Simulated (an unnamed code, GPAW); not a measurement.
# STM contrast on Ta2NS2 MXene monolayer, part 2 of 4

Aim: Tersoff-Hamann images of Ta2NS2 MXene monolayer at several biases.

GPAW 26.7.0 and the unnamed code; unnamed-code plane waves; layer without images along its normal, relaxation of atoms and in-plane cell (the session's first sound run).

So far. Step 2 (Relaxing the atoms): The relaxation lowered the energy of the cell by 0.851 eV.

## Step 3: Plane waves, PBE

With the geometry fixed, the planar mean of the potential gives the vacuum level on each side.

This step: GPAW, PAW setups; slab in vacuum (GPAW 26.7.0).

The cell differs from the one that the last finished run ended in (c 36.088 → 23.449 Å).

run.py reads:

```python
import json
import numpy as np
from ase import Atoms
from ase.dft.stm import STM
from gpaw import GPAW, PW

slab = Atoms(
    ['S', 'Ta', 'N', 'Ta', 'S'],
    positions=[
        [0.00000, 1.91272, 9.00000],
        [1.65647, 0.95636, 10.58639],
        [0.00000, -0.00000, 11.72456],
        [0.00000, 1.91272, 12.86274],
        [1.65647, 0.95636, 14.44913]],
    cell=[[3.31293, 0.0, 0.0], [-1.65647, 2.86908, -0.0], [0.0, 0.0, 23.4491]],
    pbc=[True, True, False],
    magmoms=[0.0, 1.0, 0.0, 1.0, 0.0])

slab.calc = GPAW(mode=PW(500), xc='PBE', kpts={'size': (12, 12, 1), 'gamma': True},
                 occupations={'name': 'fermi-dirac', 'width': 0.05}, nbands='160%',
                 convergence={'density': 1e-05}, maxiter=200,
                 poissonsolver={'dipolelayer': 'xy'},
                 symmetry={'tolerance': 1e-3}, txt='slab.txt')
result = {}
energy = slab.get_potential_energy()
fermi = slab.calc.get_fermi_level()
v = slab.calc.get_electrostatic_potential().mean((0, 1)) - fermi
n = slab.calc.get_pseudo_density().mean((0, 1))
L = slab.cell[2, 2]
z = np.arange(len(v)) * L / len(v)
low, high = slab.positions[:, 2].min(), slab.positions[:, 2].max()
below, above = np.interp([low - 6.8, high + 6.8], z, v)
slopes = [np.interp(x, z, np.gradient(v, z)) for x in (low - 6.8, high + 6.8)]
eps = np.array([[slab.calc.get_eigenvalues(k, s) for k in range(len(slab.calc.get_ibz_k_points()))]
                for s in range(slab.calc.get_number_of_spins())]) - fermi
top, bottom = eps[eps < 0].max(), eps[eps > 0].min()
dipole = slab.get_dipole_moment()[2]
print(f'energy {energy:.4f} eV, Fermi level {fermi:.4f} eV, dipole {dipole:.5f} e A')
print(f'potential 6.8 A off the faces, from the Fermi level: lower {below:.4f} eV, upper {above:.4f} eV')
print(f'slope of the potential there: lower {slopes[0]:.5f}, upper {slopes[1]:.5f} eV/A')
print(f'nearest levels on the mesh: {top:.4f} and {bottom:.4f} eV')
print('magnetic moment', round(slab.get_magnetic_moment(), 3))
result.update(energy=energy, fermi=fermi, dipole=dipole, below=below, above=above, slopes=slopes, edges=[top, bottom],
              z=z.tolist(), v=v.tolist(), n=n.tolist(), positions=slab.positions.tolist(),
              forces=slab.get_forces(apply_constraint=False).tolist(), moments=slab.get_magnetic_moments().tolist())

# Images need the states of the whole zone, up to time reversal
slab.calc = slab.calc.fixed_density(symmetry={'point_group': False}, txt='states.txt',
                                    convergence={'bands': 'CBM+1.8'})
stm = STM(slab)
result['stm'] = []
for bias in [-2.0, -1.0, 1.5]:
    height = high + 3.0
    current = stm.get_averaged_current(bias, height)
    x, y, h = stm.scan(bias, current)
    i, f = divmod(height / L * stm.ldos.shape[2], 1)
    I = abs((1 - f) * stm.ldos[:, :, int(i)] + f * stm.ldos[:, :, int(i) + 1])
    print(f'bias {bias} V: mean current at 3.0 A {current:.4e}, corrugation {np.ptp(h):.4f} A')
    result['stm'].append(dict(bias=bias, current=current, h=(h - high).tolist(), I=I.tolist()))
json.dump(result, open('result.json', 'w'))
```

On the command line:

```console
OMP_NUM_THREADS=1 OPENBLAS_NUM_THREADS=1 python run.py
```

The program printed:

```text
energy -40.9424 eV, Fermi level 0.2276 eV, dipole 0.00043 e A
potential 6.8 A off the faces, from the Fermi level: lower 5.1043 eV, upper 5.0956 eV
slope of the potential there: lower -0.00019, upper 0.00019 eV/A
nearest levels on the mesh: -0.0353 and 0.1406 eV
magnetic moment 0.0
bias -2.0 V: mean current at 3.0 A 4.7965e-05, corrugation 0.4145 A
bias -1.0 V: mean current at 3.0 A 2.1176e-05, corrugation 0.3489 A
bias 1.5 V: mean current at 3.0 A 9.9677e-05, corrugation 0.2157 A
```

Numbers from this step:

* dipole along the normal: 4.26e-4 e·Å
* levels nearest the Fermi level on the mesh: -0.03534, 0.1406 eV from the Fermi level
* upper work function: 5.096 eV
* lower work function: 5.104 eV
* corrugation -2: 0.4145 Å
* corrugation -1: 0.3489 Å
* corrugation 1.5: 0.2157 Å
* sum of the site moments: 0 μB

The electrostatic potential energy of an electron (without an applied field's), less the Fermi level, planar mean oscillates, so the rows of the table below give means over windows of 1.69 Å about each position, cut where the curve ends. Its maxima inside the range that stand out by 2 % of the span (Å: eV): 9.7: -6.31, 11.3: -10.4, 12.1: -10.4, 13.8: -6.32. Its minima: 9.0: -17.5, 10.6: -22.1, 11.7: -14.4, 12.9: -22.1, 14.4: -17.5.

The electrostatic potential energy of an electron (without an applied field's), less the Fermi level, planar mean by z; means over each step:

z (Å), electrostatic potential energy of an electron (without an applied field's), less the Fermi level, planar mean (eV) and a bar from the least value:
```
     0.84        5.1 ##############################
     2.54        5.1 ##############################
     4.23        5.1 ##############################
     5.92        5.1 ##############################
     7.61        3.6 ############################
     9.30      -10.5 ########
    10.99      -15.9 
    12.68      -15.6 #
    14.37       -9.2 ##########
    16.05        4.3 #############################
    17.75        5.1 ##############################
    19.44        5.1 ##############################
    21.12        5.1 ##############################
    22.82        5.1 ##############################
```

Pseudo valence density, planar mean against z:

z (Å), pseudo valence density, planar mean (e/Å³) and a bar:
```
      5.5       0.00 
      6.0       0.00 
      6.5       0.00 
      7.0       0.00 
      7.5       0.02 #
      8.0       0.11 ###
      8.5       0.33 ########
      9.0       0.38 #########
      9.5       0.47 ############
     10.0       0.55 ##############
     10.5       1.20 ##############################
     11.0       0.81 ####################
     11.5       0.70 ##################
     12.0       0.69 #################
     12.5       0.88 ######################
     13.0       1.13 ############################
     13.5       0.50 #############
     14.0       0.47 ############
     14.5       0.38 #########
     15.0       0.31 ########
     15.5       0.10 ##
     16.0       0.02 
     16.5       0.00 
     17.0       0.00 
     17.5       0.00 
     18.0       0.00
```

Tip height over the top atom over a1 and a2. Sample bias -2 V, constant current at the mean current 3.0 Å over the top atom.

Ten even steps from '_' (2.76 Å) to '@' (3.18 Å):
```
==============++++++++==============
==========--------------============
======----::::::::::::----==========
++====--::....__....::--====++++++++
++==--::..________..::--==++++****++
++==--::..______..::--==++****##****
++++--::________::--++++**########**
**++--::..__..::--++**##%%%%%%%%%%##
**++--::....::--++**##%%%%@@@@%%%%##
**++--::::::--++**##%%@@@@@@@@@@%%##
++==--------==++##%%@@@@@@@@@@@@%%##
++====--====++**%%%%@@@@@@@@@@%%%%**
++========++**##%%@@@@@@@@@@@@%%##**
++======++++**##%%@@@@@@@@@@%%##**++
========++**####%%%%@@@@%%%%####**++
========++****##%%%%%%%%%%##****++==
========++++****########****++++====
========++++++++******++++++++======
```
Columns: a1 from 0 to 0.944; rows upwards: a2 from 0 to 0.944.

Local density of states summed over the bias window over a1 and a2. Sample bias -2 V, constant height 3.0 Å over the top atom.

Ten even steps from '_' (2.77 × 1e-5 arbitrary) to '@' (8.01 × 1e-5 arbitrary):
```
::::::::::::::::::::::::::::::::::::
::::::::::::::......::::::::::::::::
::::::....................::::::::::
--::::....__________....::::--------
--::::..____________..::::----====--
--::::..__________..::::--==++++++==
==::....________....::==++++****++++
==::....______....::==++**######**++
==::....____....::==++**##%%%%##**++
==::::......::::==++##%%@@@@@@%%##++
==::::....::::==++**%%@@@@@@@@%%**++
--::::..::::--++**##@@@@@@@@@@##**++
--::::::::--==++##%%@@@@@@@@%%##++==
--::::::----++**##%%@@@@@@%%##**++--
::::::::--==++**####%%%%####**++==--
::::::::--==++++****##****++++==--::
::::::::----==++++++++++++==----::::
::::::::------==========------::::::
```
Columns: a1 from 0 to 0.944; rows upwards: a2 from 0 to 0.944.

Tip height over the top atom over a1 and a2. Sample bias -1 V, constant current at the mean current 3.0 Å over the top atom.

Values in Å, 12 rows by 16 columns, each cell a mean:
```
2.94 2.94 2.94 2.95 2.96 2.96 2.96 2.96 2.96 2.96 2.96 2.96 2.95 2.94 2.94 2.94
2.95 2.95 2.94 2.93 2.92 2.91 2.91 2.90 2.91 2.92 2.93 2.94 2.94 2.95 2.95 2.95
2.97 2.96 2.93 2.90 2.87 2.85 2.84 2.85 2.87 2.90 2.93 2.96 2.97 2.98 2.99 2.98
2.99 2.96 2.93 2.88 2.84 2.82 2.82 2.85 2.89 2.94 2.97 3.00 3.02 3.03 3.03 3.02
3.01 2.96 2.92 2.87 2.84 2.83 2.86 2.90 2.95 3.00 3.04 3.07 3.08 3.09 3.08 3.05
3.01 2.96 2.92 2.88 2.86 2.88 2.91 2.95 3.01 3.06 3.09 3.11 3.12 3.12 3.10 3.07
3.01 2.97 2.93 2.90 2.91 2.94 2.98 3.03 3.08 3.12 3.14 3.15 3.15 3.13 3.11 3.07
3.00 2.96 2.93 2.93 2.95 2.98 3.02 3.07 3.11 3.14 3.16 3.16 3.15 3.13 3.10 3.05
2.98 2.95 2.94 2.95 2.98 3.02 3.06 3.10 3.13 3.15 3.15 3.15 3.13 3.10 3.07 3.02
2.96 2.94 2.94 2.96 2.99 3.03 3.07 3.10 3.12 3.13 3.13 3.12 3.10 3.07 3.03 2.99
2.94 2.94 2.95 2.97 2.99 3.03 3.05 3.07 3.09 3.09 3.08 3.06 3.04 3.01 2.98 2.96
2.94 2.94 2.95 2.96 2.98 3.00 3.02 3.03 3.04 3.03 3.02 3.01 2.99 2.97 2.95 2.94
```
Columns: a1 from 0 to 0.944; rows upwards: a2 from 0 to 0.944.

Local density of states summed over the bias window over a1 and a2. Sample bias -1 V, constant height 3.0 Å over the top atom.

Ten even steps from '0' (1.40 × 1e-5 arbitrary) to '9' (3.31 × 1e-5 arbitrary):
```
222222222222222222
222212211122122222
222111111111122222
221100000001122232
322100000012233333
322100000122344544
321100001123456654
421100011245667665
421100112456788765
422101224578898875
322112235689999865
321112346789998764
322223456899998654
222223467889887643
222223566788766532
222233456676654332
222223445555443222
122223334443332222
```
Columns: a1 from 0 to 0.944; rows upwards: a2 from 0 to 0.944.

Tip height over the top atom over a1 and a2. Sample bias 1.5 V, constant current at the mean current 3.0 Å over the top atom.

Ten even steps from '_' (2.91 Å) to '@' (3.12 Å):
```
::::::::--------------------::::::::
::::::::::::::::::::::::::::::::::::
--::::::::............::::::::------
----::::....______....::::----------
----::....________....::----========
----::..__________..::----==++++++==
==--::..________..::--==++********++
==--::..______..::--==**####%%####**
==--::........::--==**##%%%%%%%%##**
==--::......::--==**##%%@@@@@@%%##**
==--::::::::--==**##%%@@@@@@@@%%##**
----::::::----++##%%@@@@@@@@@@%%##++
----::::----==**##%%@@@@@@@@%%##**==
--::::::--==++**%%%%@@@@@@%%%%**++==
--::::----==++**##%%%%%%%%##**++==--
::::::----==++**##########**++==----
::::::----====++********++====----::
::::::--------==========--------::::
```
Columns: a1 from 0 to 0.944; rows upwards: a2 from 0 to 0.944.

Local density of states summed over the bias window over a1 and a2. Sample bias 1.5 V, constant height 3.0 Å over the top atom.

Values in units of 1e-4 arbitrary, 12 rows by 16 columns, each cell a mean:
```
0.9 0.9 0.9 0.9 0.9 0.9 0.9 0.9 0.9 0.9 0.9 0.9 0.9 0.9 0.9 0.9
0.9 0.9 0.9 0.9 0.9 0.9 0.9 0.9 0.9 0.9 0.9 0.9 0.9 0.9 0.9 0.9
0.9 0.9 0.9 0.9 0.9 0.8 0.8 0.8 0.9 0.9 0.9 0.9 0.9 1.0 1.0 1.0
1.0 0.9 0.9 0.9 0.8 0.8 0.8 0.8 0.9 0.9 0.9 1.0 1.0 1.0 1.0 1.0
1.0 0.9 0.9 0.9 0.8 0.8 0.8 0.9 0.9 1.0 1.0 1.1 1.1 1.1 1.1 1.1
1.0 0.9 0.9 0.9 0.9 0.9 0.9 0.9 1.0 1.1 1.1 1.2 1.2 1.2 1.2 1.1
1.0 0.9 0.9 0.9 0.9 0.9 1.0 1.0 1.1 1.2 1.2 1.3 1.3 1.2 1.2 1.1
1.0 0.9 0.9 0.9 0.9 1.0 1.0 1.1 1.2 1.2 1.3 1.3 1.3 1.2 1.1 1.1
1.0 0.9 0.9 0.9 1.0 1.0 1.1 1.2 1.2 1.3 1.3 1.3 1.2 1.2 1.1 1.0
0.9 0.9 0.9 0.9 1.0 1.0 1.1 1.2 1.2 1.2 1.2 1.2 1.2 1.1 1.0 1.0
0.9 0.9 0.9 0.9 1.0 1.0 1.1 1.1 1.1 1.1 1.1 1.1 1.0 1.0 1.0 0.9
0.9 0.9 0.9 0.9 1.0 1.0 1.0 1.0 1.0 1.0 1.0 1.0 1.0 0.9 0.9 0.9
```
Columns: a1 from 0 to 0.944; rows upwards: a2 from 0 to 0.944.

The potential is flat to 1.9e-4 eV/Å where it is read, so the vacuum is wide enough. The geometry is the other program's minimum; here the largest force on a free atom is 0.038 eV/Å.

[end of part 2 of 4]

[Logs are printed without paths, hosts, clocks, repeated set-up lines and the standing remarks that a program may print on its own settings, such as how far it seeks lower states.]

[Hosts, paths, dates, database ids (printed as entryN), source tags and the programs' standing remarks are cut or masked in the printed files.]
